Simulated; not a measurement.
Computed results, one entry a study.

```
Cl-SiSi-Cl chair bilayer (AA) in a perpendicular field
1.0
     3.89468    0.00000    0.00000
    -1.94734    3.37289    0.00000
     0.00000    0.00000   30.67314
Cl Si
4 4
Direct
  0.66667 0.33333 0.29342
  0.33333 0.66667 0.45251
  0.66667 0.33333 0.54749
  0.33333 0.66667 0.70658
  0.66667 0.33333 0.36105
  0.33333 0.66667 0.38488
  0.66667 0.33333 0.61512
  0.33333 0.66667 0.63895
# method: plane-wave DFT, PBE-D3(BJ), built-in PAW (and 9 further levels or steps)
# program: unnamed code
# settings of one run: cutoff 420 eV, 18×18×1 k-mesh, smearing width 0.05 eV, 2 layers, stack Cl-SiSi-Cl chair bilayer (AA), PAW set soft 2
# cost: 16 runs, 14 min in all on 4 threads of Intel Xeon Platinum 8259CL at 2.50GHz (Skylake/Cascade Lake), shared host (the runs of this entry)
# notes: The program’s warnings: xc potential rough in thin density. Across the functionals the thickness runs from 11.02 to 11.34 Å; those runs use a coarser k-mesh, so they are to be compared with each other. Semilocal functionals give gaps that are too small, and excitons are not included.
# gap without field: 1.21 eV
# ionisation energy, upper face: 5.79 eV
# electron affinity, upper face: 4.58 eV
# equivalent conductor thickness, atoms held: 11.2 Å
# equivalent conductor thickness, LDA: 11.3 Å
# equivalent conductor thickness, PBE: 11.2 Å
# equivalent conductor thickness, r2SCAN: 11.1 Å
# equivalent conductor thickness, HSE06: 11.0 Å
```

[Logs are printed without paths, hosts, clocks, repeated set-up lines and the standing remarks that a program may print on its own settings, such as how far it seeks lower states.]

[Hosts, paths, dates, database ids (printed as entryN), source tags and the programs' standing remarks are cut or masked in the printed files.]

[Maps of the electrostatic potential energy from the program leave out the sawtooth potential of an applied field or a dipole correction, so their vacuum need not be flat; planar profiles and work functions include it.]
